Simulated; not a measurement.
# Calculated records

```
TiGe (model cell, started as wurtzite): from the cell to its phonons
1.0
     4.44903    0.00000    0.00000
    -2.22452    3.85297    0.00000
     0.00000    0.00000    5.06379
Ti Ge
2 2
Direct
  0.33333 0.66667 0.93750
  0.66667 0.33333 0.43750
  0.33333 0.66667 0.43750
  0.66667 0.33333 0.93750
# method: DFT PBE, scalar-relativistic, plane waves, PAW
# program: unnamed code
# settings of one run: cutoff 420 eV, 10×10×8 k-mesh, 2×2×2 q-mesh, Methfessel-Paxton occupations, smearing width 0.15 eV
# cost: 2 runs, 2.8 min in all on 4 threads of AMD EPYC 9R45, shared host (the runs of this entry)
# notes: The structure was built from a prototype and need not be the compound’s stable phase. The program’s warnings: phonon interpolation lacks quadrupole term. The relaxed cell left the space group of the starting entry, even within 0.1 Å, so it may not be the phase that the entry, or a measurement on it, describes. With no gap, or one that is small against the smearing, the frequencies hang on the k mesh and the smearing, most of all near Kohn anomalies. The starting cell was built on a prototype and not taken from a measurement, so the phase need not exist. The q mesh stands for a supercell only 8.9 Å across, so branches between the solved wavevectors are rough. [rest of the remark cut]
# space group (within 0.01 Å): P6_3/mmc
# volume per atom: 21.7 Å³
# electronic character: no gap on this mesh
# highest optical mode at the zone centre (no LO-TO term): 315 cm⁻¹
# lowest optical zone-centre mode: 103 cm⁻¹
# lowest mode on the q mesh (acoustic modes at Γ apart): 20.4 cm⁻¹
# highest frequency on the path or at a solved wavevector: 318 cm⁻¹
# zero-point energy per atom: 35.7 meV
# heat capacity at 300 K: 23.0 J/(mol atoms K)
# vibrational entropy at 300 K: 31.5 J/(mol atoms K)
# Debye temperature (second moment): 388 K
# imaginary modes on the 2×2×2 q mesh: none
```

[Logs are printed without paths, hosts, clocks, repeated set-up lines and the standing remarks that a program may print on its own settings, such as how far it seeks lower states.]

[Hosts, paths, dates, database ids (printed as entryN), source tags and the programs' standing remarks are cut or masked in the printed files.]
